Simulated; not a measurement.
# linear Fe chain: how converged is the conductance?, part 3 of 4

Aim: which of lead length, box width, cutoff and smearing moves the conductance, and what does each cost?

DFT PBE, plane waves, PAW; relaxation of a chain's period (the session's first sound run).

So far, conductance of the junction (G₀): step 3 (transmission, lattice sites 14, setting base run) 2.02; step 5 (10 atoms, lattice sites 10) 2.03. Also conductance of the lead as this run defines it (G₀): step 3 3.00.

### 6. Transmission between the leads, lattice sites 22, k-mesh 1×1×3

Level of this step: DFT PBE, plane waves, PAW; transmission of a junction in a chain.

System of this step: linear Fe chain, one atom replaced by C. The cell holds 22 atoms: 21 Fe and 1 C. Cell: a = 7.500 Å, b = 7.500 Å, c = 48.843 Å, α = 90.0°, β = 90.0°, γ = 90.0°. Vacuum lies along a and b. The structure's axis is c.

From the base run, the number of lead atoms is changed: the potential has to level off between the scatterer and its image for the ends to act as leads. Against the base run, the mesh along the wire has 3 points against 4.

Contents of input.yaml:

```yaml
crystal:
  lattice:
    - [7.5, 0.0, 0.0]
    - [0.0, 7.5, 0.0]
    - [0.0, 0.0, 48.8428986222]
  atoms:
    - { symbol: Fe, position: [0.5, 0.5, 0.0], spin: 2.95 }
    - { symbol: Fe, position: [0.5, 0.5, 0.046392618], spin: 2.95 }
    - { symbol: Fe, position: [0.5, 0.5, 0.092785236], spin: 2.95 }
    - { symbol: Fe, position: [0.5, 0.5, 0.139177854], spin: 2.95 }
    - { symbol: Fe, position: [0.5, 0.5, 0.185570472], spin: 2.95 }
    - { symbol: Fe, position: [0.5, 0.5, 0.23196309], spin: 2.95 }
    - { symbol: Fe, position: [0.5, 0.5, 0.278355708], spin: 2.95 }
    - { symbol: Fe, position: [0.5, 0.5, 0.324748326], spin: 2.95 }
    - { symbol: Fe, position: [0.5, 0.5, 0.371140944], spin: 2.95 }
    - { symbol: Fe, position: [0.5, 0.5, 0.417533562], spin: 2.95 }
    - { symbol: Fe, position: [0.5, 0.5, 0.46392618], spin: 2.95 }
    - { symbol: C, position: [0.5, 0.5, 0.5] }
    - { symbol: Fe, position: [0.5, 0.5, 0.53607382], spin: 2.95 }
    - { symbol: Fe, position: [0.5, 0.5, 0.582466438], spin: 2.95 }
    - { symbol: Fe, position: [0.5, 0.5, 0.628859056], spin: 2.95 }
    - { symbol: Fe, position: [0.5, 0.5, 0.675251674], spin: 2.95 }
    - { symbol: Fe, position: [0.5, 0.5, 0.721644292], spin: 2.95 }
    - { symbol: Fe, position: [0.5, 0.5, 0.76803691], spin: 2.95 }
    - { symbol: Fe, position: [0.5, 0.5, 0.814429528], spin: 2.95 }
    - { symbol: Fe, position: [0.5, 0.5, 0.860822146], spin: 2.95 }
    - { symbol: Fe, position: [0.5, 0.5, 0.907214764], spin: 2.95 }
    - { symbol: Fe, position: [0.5, 0.5, 0.953607382], spin: 2.95 }
magnetization:
  spin_polarized: true
kpoints:
  mp_grid: { grid: [1, 1, 3] }
scf:
  occupations: { method: fermi_dirac, width: 0.05 }
hamiltonian:
  xc: pbe
output:
  transmission:
    e_range: [-2, 2]
    de: 0.035
    kmesh: [1, 1]
    reduced_basis: true
    leads: [[21, 0]]
  write_potential: true
  write_density: true
  volumetric_format: npy
```

On the command line:

```bash
$ dft run input.yaml --threads 4 --pin off --max-ram 8192MiB --backend cpu --events-out ev --progress --plain --runs-dir out
```

Numbers of over 12 decimals in the logs are rounded to 6 here.

The log of the run:

```text
[...]
Crystal: 22 atoms, lattice volume = 2747.413 Å³
Basis set: ecut = 420 eV, 53747 PW (Γ)
Bands: 242, of which v1, the nominal top of the filled ones, is band 170 counted from 1 (169 counted from 0)
Symmetry: 16 space group operations
[...]
k-points: 2 of 3
[...]
Starting moments: Σ|m| = 61.95 μB on 21 of 22 sites
[...]
filled         : 2.4 meV over the level at which it is neutral
    channels       : 1.000000e0 up, 5.000000e0 down
[...]
junction   : crystal 0 to crystal 0, 0.43 to 47.01 Å
    transmission   : 9.676547e-1 up, 3.073786e0 down
[...]
conductance    : 2.7836e14 S/m² at 300 K (2.7833e14 on every other energy)
[...]
resistance     : 4.0979e-4 Ω µm² beyond half of each lead's own
[key lines of the parts left out:]
SCF converged after 18 iterations
Magnetization: 67.7388 μB (203.8694 up, 136.1306 down)
Free energy (F): -94271.422769 eV
Fermi energy:    -1.969091 eV
```

Elapsed: 3.5 min, on 4 threads of AMD EPYC 9R14 (Zen 4), shared host; peak memory 6.4 GiB; 13 min of CPU time.

The conductance is 2.02 G₀, with 1 spin-up and 5 spin-down channels open in the lead. The conductance lies -0.0 % from that of the first transmission run. The lead's Hamiltonian steps by 14.2 meV, which the program lets pass, though it counts in the error estimate.

### 7. Transmission, box width 5 Å

System of this step: linear Fe chain, one atom replaced by C. The cell holds 14 atoms: 13 Fe and 1 C. Cell: a = 5.000 Å, b = 5.000 Å, c = 30.715 Å, α = 90.0°, β = 90.0°, γ = 90.0°. The structure's axis is c.

From the base run, the box is changed in width: a narrow box couples the chain to its images, a wide one costs plane waves.

Contents of input.yaml:

```yaml
crystal:
  lattice:
    - [5.0, 0.0, 0.0]
    - [0.0, 5.0, 0.0]
    - [0.0, 0.0, 30.7152991232]
  atoms:
    - { symbol: Fe, position: [0.5, 0.5, 0.0], spin: 2.95 }
    - { symbol: Fe, position: [0.5, 0.5, 0.07377268], spin: 2.95 }
    - { symbol: Fe, position: [0.5, 0.5, 0.14754536], spin: 2.95 }
    - { symbol: Fe, position: [0.5, 0.5, 0.22131804], spin: 2.95 }
    - { symbol: Fe, position: [0.5, 0.5, 0.295090721], spin: 2.95 }
    - { symbol: Fe, position: [0.5, 0.5, 0.368863401], spin: 2.95 }
    - { symbol: Fe, position: [0.5, 0.5, 0.442636081], spin: 2.95 }
    - { symbol: C, position: [0.5, 0.5, 0.5] }
    - { symbol: Fe, position: [0.5, 0.5, 0.557363919], spin: 2.95 }
    - { symbol: Fe, position: [0.5, 0.5, 0.631136599], spin: 2.95 }
    - { symbol: Fe, position: [0.5, 0.5, 0.704909279], spin: 2.95 }
    - { symbol: Fe, position: [0.5, 0.5, 0.77868196], spin: 2.95 }
    - { symbol: Fe, position: [0.5, 0.5, 0.85245464], spin: 2.95 }
    - { symbol: Fe, position: [0.5, 0.5, 0.92622732], spin: 2.95 }
magnetization:
  spin_polarized: true
kpoints:
  mp_grid: { grid: [1, 1, 4] }
scf:
  occupations: { method: fermi_dirac, width: 0.05 }
hamiltonian:
  xc: pbe
output:
  transmission:
    e_range: [-2, 2]
    de: 0.035
    kmesh: [1, 1]
    reduced_basis: true
    leads: [[13, 0]]
  write_potential: true
  write_density: true
  volumetric_format: npy
```

The log of the run:

```text
[...]
Crystal: 14 atoms, lattice volume = 767.882 Å³
Basis set: ecut = 420 eV, 15083 PW (Γ)
Bands: 151, of which v1, the nominal top of the filled ones, is band 106 counted from 1 (105 counted from 0)
Symmetry: 16 space group operations
[...]
k-points: 3 of 4
[...]
Starting moments: Σ|m| = 38.35 μB on 13 of 14 sites
[...]
SCF iter   1: F=—  HF=-58450.242332 eV  |F-HF|=—  |Δ(HF+E_count)|=         —  Δρ=4.49e-2 (↑4.49e-2 ↓3.70e-2)  dr2=7.96e1  dr2_m=7.23e0  M=43.012 μB ∫|m|=44.049 μB  β_m=0.30  ethr=3.10e-3  ⟨swp⟩=6.0  Hψ=3588  notcnv=0  defer=7
[...]
SCF iter  35: F=-58460.374706 eV  HF=-58460.374706 eV  |F-HF|=3.59e-8  |Δ(HF+E_count)|=   3.54e-9  Δρ=1.80e-6 (↑2.77e-7 ↓1.80e-6)  dr2=4.07e-8  dr2_m=4.90e-9  M=41.473 μB ∫|m|=43.082 μB  ethr=7.44e-12  ⟨swp⟩=12.0  Hψ=3751  notcnv=0
SCF 1 converged in 35 iterations: F = -58460.374706 eV  dr2 = 4.07e-8
[...]
transmission: 76 of 456 steps passed
transmission: 114 of 456 steps passed
[...]
transmission: 456 of 456 steps passed
[...]
SCF converged after 35 iterations
Magnetization: 41.4728 μB (126.7364 up, 85.2636 down)
Absolute magnetization: 43.0820 μB (∫|ρ↑−ρ↓|, with the PAW one-centre terms)
[...]
Per-site moments (μB) at R_I (Å): [(3.017509, 0.934704), (3.014094, 0.934704), (3.019591, 0.934704), (3.013093, 0.934704), (3.018667, 0.934704), (2.974586, 0.934704), (2.138214, 0.726804), (-0.373598, 0.726804), (2.138214, 0.726804), (2.974586, 0.934704), (3.018667, 0.934704), (3.013093, 0.934704), (3.019591, 0.934704), (3.014094, 0.934704)]
Free energy (F): -58460.374706 eV
[...]
Internal energy: -58460.163802 eV  (E = F + TS)
E sigma→0 (E₀):  -58460.269254 eV
Entropy (-TS):   -0.210903 eV (-15.065 meV/atom)
Fermi energy:    0.293709 eV
[...]
--- Band table (eV; the first three rows and the last of 6) ---
  k-point 0 ↑: bands = [... 102 lower, -2.1050, -2.0376, -2.0241, -1.8924, -1.8684, -1.7800, -1.5850, -1.5850, ... 41 higher]
  k-point 1 ↑: bands = [... 102 lower, -1.9765, -1.9765, -1.8924, -1.8924, -1.8684, -1.7715, -1.6930, -1.6930, ... 41 higher]
  k-point 2 ↑: bands = [... 102 lower, -1.8924, -1.8684, -1.8615, -1.8615, -1.8075, -1.8075, -1.7797, -1.7296, ... 41 higher]
  k-point 2 ↓: bands = [... 102 lower, 0.8842, 0.9383, 0.9420, 0.9813, 0.9931, 1.0602, 1.0819, 1.1615, ... 41 higher]
--- Transmission ---
  basis      : 221 plane waves across, 38 finite elements along
  points     : 1, standing for a mesh of 1 x 1
  unconverged: the k-mesh may be too coarse, since an axis without vacuum has one point: set a kmesh with more there, and mesh_tolerance
[...]
filled         : 0.9 meV under the level at which it is neutral
    channels       : 1.000000e0 up, 5.000000e0 down
[...]
junction   : crystal 0 to crystal 0, 0.43 to 28.88 Å
    transmission   : 9.828284e-1 up, 3.014533e0 down
[...]
conductance    : 6.1831e14 S/m² at 300 K (6.1807e14 on every other energy)
[...]
resistance     : 1.0921e-4 Ω µm² beyond half of each lead's own
```

Elapsed: 50 s, on 4 threads; peak memory 2.1 GiB.

The run finished; it serves as a test, and its numbers are not taken as the result.

Side by side:

| quantity | this run | sound run | difference |
| --- | --- | --- | --- |
| energy at zero smearing (eV) | -58460.27 | -58453.12 | -7.15 |
| total moment (μB) | 41.473 | 41.191 | 0.282 |
| absolute moment (μB) | 43.082 | 42.683 | 0.399 |
| transmission at the energy nearest the Fermi level, spin up | 0.98283 | 0.97259 | 0.0102 |
| transmission at the energy nearest the Fermi level, spin down | 3.0145 | 3.0717 | -0.0572 |
| step of the lead's Hamiltonian (meV) | 41.4 | 11.5 | 29.9 |
| conductance of the lead as this run defines it (G₀) | 2.9995 | 2.9988 | 7.6e-4 |
| conductance of the junction (G₀) | 1.9950 | 2.0211 | -0.0261 |

One result that differs is the step of the lead's Hamiltonian, 41.4 meV against 11.5 meV.

### 8. The open system, box width 6 Å

From the base run, the box is changed in width: a narrow box couples the chain to its images, a wide one costs plane waves.

The cell differs from the one that the last finished run ended in (a 5.000 → 6.000 Å, b 5.000 → 6.000 Å).

Edit input.yaml of step 7 so:

```diff
@@ -2,4 +2,4 @@
   lattice:
-    - [5.0, 0.0, 0.0]
-    - [0.0, 5.0, 0.0]
+    - [6.0, 0.0, 0.0]
+    - [0.0, 6.0, 0.0]
     - [0.0, 0.0, 30.7152991232]
```

The log of the run:

```text
[...]
Crystal: 14 atoms, lattice volume = 1105.751 Å³
Basis set: ecut = 420 eV, 21555 PW (Γ)
Bands: 151, of which v1, the nominal top of the filled ones, is band 106 counted from 1 (105 counted from 0)
Symmetry: 16 space group operations
[...]
k-points: 3 of 4
[...]
Starting moments: Σ|m| = 38.35 μB on 13 of 14 sites
[...]
filled         : 4.2 meV over the level at which it is neutral
    channels       : 1.000000e0 up, 5.000000e0 down
[...]
junction   : crystal 0 to crystal 0, 0.43 to 28.88 Å
    transmission   : 9.810622e-1 up, 3.073194e0 down
[...]
conductance    : 4.3590e14 S/m² at 300 K (4.3579e14 on every other energy)
[...]
resistance     : 1.7218e-4 Ω µm² beyond half of each lead's own
[key lines of the parts left out:]
SCF converged after 18 iterations
Magnetization: 41.2843 μB (126.6422 up, 85.3578 down)
Free energy (F): -58455.195624 eV
Fermi energy:    -0.931582 eV
```

Elapsed: 2.7 min, on 4 threads; peak memory 3.8 GiB.

Table of transmission by energy, zero at the Fermi level:

| energy (eV) | spin up | spin down |
| --- | --- | --- |
| -2.000 | 2.74 | 0.320 |
| -1.790 | 2.73 | 0.314 |
| -1.615 | 2.60 | 0.309 |
| -1.405 | 2.33 | 0.301 |
| -1.195 | 1.82 | 0.279 |
| -0.985 | 0.456 | 1.97 |
| -0.810 | 0.637 | 1.90 |
| -0.600 | 0.825 | 2.69 |
| -0.390 | 0.952 | 2.89 |
| -0.215 | 0.997 | 2.93 |
| -0.145 | 1.000 | 3.23 |
| -0.005 | 0.981 | 3.07 |
| 0.205 | 0.916 | 3.01 |
| 0.415 | 0.841 | 3.03 |
| 0.590 | 0.786 | 3.08 |
| 0.800 | 0.734 | 3.04 |
| 1.010 | 0.694 | 3.03 |
| 1.185 | 0.666 | 2.97 |
| 1.395 | 0.632 | 2.94 |
| 1.605 | 0.595 | 2.76 |
| 1.815 | 0.554 | 1.79 |

The conductance is 2.03 G₀, with 1 spin-up and 5 spin-down channels open in the lead. The conductance lies +0.2 % from that of the first transmission run. The cell's energy moves by -1.96 eV against the base run, a measure of how much the chain feels its images. The lead's Hamiltonian steps by 20.7 meV, which the program lets pass, though it counts in the error estimate.

### 9. Transmission, box width 10 Å

From the base run, the box is changed in width: a narrow box couples the chain to its images, a wide one costs plane waves.

The cell differs from that of the last finished run only in the vacuum's length (a 6.000 → 10.000 Å, b 6.000 → 10.000 Å).

Edit input.yaml of step 8 so:

```diff
@@ -2,4 +2,4 @@
   lattice:
-    - [6.0, 0.0, 0.0]
-    - [0.0, 6.0, 0.0]
+    - [10.0, 0.0, 0.0]
+    - [0.0, 10.0, 0.0]
     - [0.0, 0.0, 30.7152991232]
```

The log of the run:

```text
[...]
Crystal: 14 atoms, lattice volume = 3071.530 Å³
Basis set: ecut = 420 eV, 60107 PW (Γ)
Bands: 151, of which v1, the nominal top of the filled ones, is band 106 counted from 1 (105 counted from 0)
Symmetry: 16 space group operations
[...]
k-points: 3 of 4
[...]
Starting moments: Σ|m| = 38.35 μB on 13 of 14 sites
[...]
filled         : 0.6 meV over the level at which it is neutral
    channels       : 1.000000e0 up, 5.000000e0 down
[...]
junction   : crystal 0 to crystal 0, 0.43 to 28.88 Å
    transmission   : 9.691655e-1 up, 3.066427e0 down
[...]
conductance    : 1.5636e14 S/m² at 300 K (1.5620e14 on every other energy)
[...]
resistance     : 6.9771e-4 Ω µm² beyond half of each lead's own
[key lines of the parts left out:]
SCF converged after 36 iterations
Magnetization: 41.1901 μB (126.5950 up, 85.4050 down)
Free energy (F): -58452.860500 eV
Fermi energy:    -2.910231 eV
```

The job ended after 4.8 min (4 threads; peak memory 6.6 GiB; 15 min of CPU time).

Table of transmission by energy, zero at the Fermi level:

| energy (eV) | spin up | spin down |
| --- | --- | --- |
| -2.000 | 2.73 | 0.327 |
| -1.895 | 2.76 | 0.323 |
| -1.790 | 2.76 | 0.321 |
| -1.685 | 2.70 | 0.320 |
| -1.615 | 2.64 | 0.319 |
| -1.510 | 2.52 | 0.317 |
| -1.405 | 2.39 | 0.314 |
| -1.300 | 2.24 | 0.309 |
| -1.195 | 1.88 | 1.30 |
| -1.090 | 0.915 | 1.81 |
| -0.985 | 0.479 | 1.94 |
| -0.915 | 0.558 | 1.91 |
| -0.810 | 0.674 | 1.95 |
| -0.705 | 0.775 | 2.08 |
| -0.600 | 0.859 | 2.45 |
| -0.495 | 0.924 | 2.77 |
| -0.390 | 0.969 | 2.85 |
| -0.285 | 0.995 | 2.90 |
| -0.215 | 1.000 | 2.92 |
| -0.145 | 0.997 | 3.82 |
| -0.110 | 0.992 | 3.20 |
| -0.005 | 0.969 | 3.07 |
| 0.100 | 0.935 | 3.01 |
| 0.205 | 0.896 | 3.01 |
| 0.310 | 0.855 | 3.01 |
| 0.415 | 0.816 | 3.02 |
| 0.485 | 0.792 | 3.03 |
| 0.590 | 0.759 | 3.07 |
| 0.695 | 0.731 | 3.05 |
| 0.800 | 0.707 | 3.04 |
| 0.905 | 0.685 | 3.05 |
| 1.010 | 0.667 | 3.04 |
| 1.115 | 0.650 | 2.96 |
| 1.185 | 0.639 | 2.95 |
| 1.290 | 0.781 | 2.92 |
| 1.395 | 0.982 | 2.88 |
| 1.500 | 1.14 | 2.77 |
| 1.605 | 1.25 | 2.46 |
| 1.710 | 1.33 | 1.30 |
| 1.815 | 1.38 | 0.819 |
| 1.885 | 1.41 | 2.62 |
| 1.920 | 1.42 | 2.69 |

The conductance is 2.02 G₀, with 1 spin-up and 5 spin-down channels open in the lead. The conductance lies -0.2 % from that of the first transmission run. The cell's energy moves by +0.38 eV against the base run, a measure of how much the chain feels its images. The lead's Hamiltonian steps by 9.6 meV, which the program lets pass, though it counts in the error estimate.

### 10. Transmission between the leads, 14 atoms, cutoff 250 eV

From the base run, the cutoff is changed: it sets the number of plane waves, and with it time and memory. Against the base run, the cutoff is 250 eV against 420.

Edit input.yaml of step 9 so:

```diff
@@ -2,4 +2,4 @@
   lattice:
-    - [10.0, 0.0, 0.0]
-    - [0.0, 10.0, 0.0]
+    - [7.5, 0.0, 0.0]
+    - [0.0, 7.5, 0.0]
     - [0.0, 0.0, 30.7152991232]
@@ -38 +38,3 @@
   volumetric_format: npy
+basis:
+  ecutwfc: "250 eV"
```

The log of the run:

```text
Warning: basis.ecutwfc = 250 eV is below the records' recommended 420 eV, and the density's cutoff is lower with it unless basis.ecutrho_ratio is high enough to keep the records' density cutoff: compare with a run at a higher cutoff
[...]
Crystal: 14 atoms, lattice volume = 1727.736 Å³
Basis set: ecut = 250 eV, 15531 PW (Γ)
Bands: 151, of which v1, the nominal top of the filled ones, is band 106 counted from 1 (105 counted from 0)
Symmetry: 16 space group operations
[...]
k-points: 3 of 4
[...]
Starting moments: Σ|m| = 38.35 μB on 13 of 14 sites
[...]
SCF iter   1: F=—  HF=-58415.007060 eV  |F-HF|=—  |Δ(HF+E_count)|=         —  Δρ=3.23e-2 (↑2.99e-2 ↓3.23e-2)  dr2=5.05e1  dr2_m=1.07e1  M=46.982 μB ∫|m|=47.098 μB  β_m=0.30  ethr=3.10e-3  ⟨swp⟩=6.8  Hψ=3580  notcnv=0  defer=4
[...]
SCF iter  18: F=-58419.448813 eV  HF=-58419.448813 eV  |F-HF|=7.21e-8  |Δ(HF+E_count)|=   3.17e-9  Δρ=1.47e-6 (↑1.64e-7 ↓1.47e-6)  dr2=8.03e-8  dr2_m=8.19e-9  M=40.790 μB ∫|m|=42.484 μB  ethr=8.12e-12  ⟨swp⟩=11.8  Hψ=4191  notcnv=0
SCF 1 converged in 18 iterations: F = -58419.448813 eV  dr2 = 8.03e-8
[...]
transmission: 62 of 372 steps passed
transmission: 93 of 372 steps passed
[...]
transmission: 372 of 372 steps passed
Symmetry: 8 space group operations
[...]
SCF iter   3: F=—  HF=-58419.450852 eV  |F-HF|=—  |Δ(HF+E_count)|=   7.80e-3  Δρ=1.65e-3 (↑5.45e-5 ↓1.65e-3)  dr2=2.43e-1  dr2_m=1.05e-2  M=40.782 μB ∫|m|=42.471 μB  ethr=4.72e-7  ⟨swp⟩=1.0  Hψ=2313  notcnv=0
[...]
SCF converged after 18 iterations
Magnetization: 40.7902 μB (126.3951 up, 85.6049 down)
Absolute magnetization: 42.4842 μB (∫|ρ↑−ρ↓|, with the PAW one-centre terms)
[...]
Per-site moments (μB) at R_I (Å): [(2.982915, 0.934704), (2.995432, 0.934704), (2.985687, 0.934704), (2.988942, 0.934704), (2.982417, 0.934704), (2.943576, 0.934704), (2.093622, 0.726804), (-0.371192, 0.726804), (2.093622, 0.726804), (2.943576, 0.934704), (2.982417, 0.934704), (2.988942, 0.934704), (2.985687, 0.934704), (2.995432, 0.934704)]
Free energy (F): -58419.448813 eV
[...]
Internal energy: -58419.201969 eV  (E = F + TS)
E sigma→0 (E₀):  -58419.325391 eV
Entropy (-TS):   -0.246844 eV (-17.632 meV/atom)
Fermi energy:    -1.956756 eV
[...]
--- Band table (eV; the first three rows and the last of 6) ---
  k-point 0 ↑: bands = [... 102 lower, -4.3352, -4.2694, -4.0863, -4.0846, -4.0585, -3.8756, -3.8756, -3.8657, ... 41 higher]
  k-point 1 ↑: bands = [... 102 lower, -4.2639, -4.2116, -4.0886, -4.0844, -4.0677, -3.9857, -3.9857, -3.9080, ... 41 higher]
  k-point 2 ↑: bands = [... 102 lower, -4.1449, -4.1223, -4.0973, -4.0973, -4.0964, -4.0931, -4.0710, -4.0166, ... 41 higher]
  k-point 2 ↓: bands = [... 102 lower, -1.4479, -1.4269, -1.3951, -1.3927, -1.3592, -1.3219, -1.3219, -1.3210, ... 41 higher]
--- Transmission ---
  basis      : 293 plane waves across, 31 finite elements along
  points     : 1, standing for a mesh of 1 x 1
[...]
filled         : 188.1 meV over the level at which it is neutral
    channels       : 1.000000e0 up, 5.000000e0 down
[...]
junction   : crystal 0 to crystal 0, 0.43 to 28.88 Å
    transmission   : 9.547640e-1 up, 3.020281e0 down
[...]
conductance    : 2.7369e14 S/m² at 300 K (2.7486e14 on every other energy)
[...]
resistance     : 5.2876e-4 Ω µm² beyond half of each lead's own
```

Elapsed: 2.3 min, on 4 threads; peak memory 2.9 GiB.

The run finished; it serves as a test, and its numbers are not taken as the result.

The two runs compared:

| quantity | this run | sound run | difference |
| --- | --- | --- | --- |
| energy at zero smearing (eV) | -58419.33 | -58453.12 | 33.8 |
| total moment (μB) | 40.790 | 41.191 | -0.400 |
| absolute moment (μB) | 42.484 | 42.683 | -0.199 |
| transmission at the energy nearest the Fermi level, spin up | 0.95476 | 0.97259 | -0.0178 |
| transmission at the energy nearest the Fermi level, spin down | 3.0203 | 3.0717 | -0.0514 |
| step of the lead's Hamiltonian (meV) | 10.8 | 11.5 | -0.700 |
| conductance of the lead as this run defines it (G₀) | 3.0293 | 2.9988 | 0.0306 |
| conductance of the junction (G₀) | 1.9869 | 2.0211 | -0.0342 |

The two runs differ clearly in the step of the lead's Hamiltonian: 10.8 meV against 11.5 meV.

### 11. Transmission between the leads, 14 atoms, cutoff 330 eV

From the base run, the cutoff is changed: it sets the number of plane waves, and with it time and memory. Against the base run, the cutoff is 330 eV against 420.

Edit input.yaml of step 10 so:

```diff
@@ -39,2 +39,2 @@
 basis:
-  ecutwfc: "250 eV"
+  ecutwfc: "330 eV"
```

The log of the run:

```text
[...]
Crystal: 14 atoms, lattice volume = 1727.736 Å³
Basis set: ecut = 330 eV, 23547 PW (Γ)
Bands: 151, of which v1, the nominal top of the filled ones, is band 106 counted from 1 (105 counted from 0)
Symmetry: 16 space group operations
[...]
k-points: 3 of 4
[...]
Starting moments: Σ|m| = 38.35 μB on 13 of 14 sites
[...]
filled         : 8.2 meV over the level at which it is neutral
    channels       : 1.000000e0 up, 5.000000e0 down
[...]
junction   : crystal 0 to crystal 0, 0.43 to 28.88 Å
    transmission   : 9.720073e-1 up, 3.068966e0 down
[...]
conductance    : 2.7810e14 S/m² at 300 K (2.7800e14 on every other energy)
[...]
resistance     : 3.6495e-4 Ω µm² beyond half of each lead's own
[key lines of the parts left out:]
SCF converged after 18 iterations
Magnetization: 41.1510 μB (126.5755 up, 85.4245 down)
Free energy (F): -58452.122749 eV
Fermi energy:    -2.001401 eV
```

Wall time 3.8 min (4 threads); peak memory 4 GiB; 14 min of CPU time.

The conductance is 2.02 G₀, with 1 spin-up and 5 spin-down channels open in the lead. The conductance lies -0.1 % from that of the first transmission run. The lead's Hamiltonian steps by 11.3 meV, which the program lets pass, though it counts in the error estimate.

[end of part 3 of 4]

[Logs are printed without paths, hosts, clocks, repeated set-up lines and the standing remarks that a program may print on its own settings, such as how far it seeks lower states.]

[Hosts, paths, dates, database ids (printed as entryN), source tags and the programs' standing remarks are cut or masked in the printed files.]
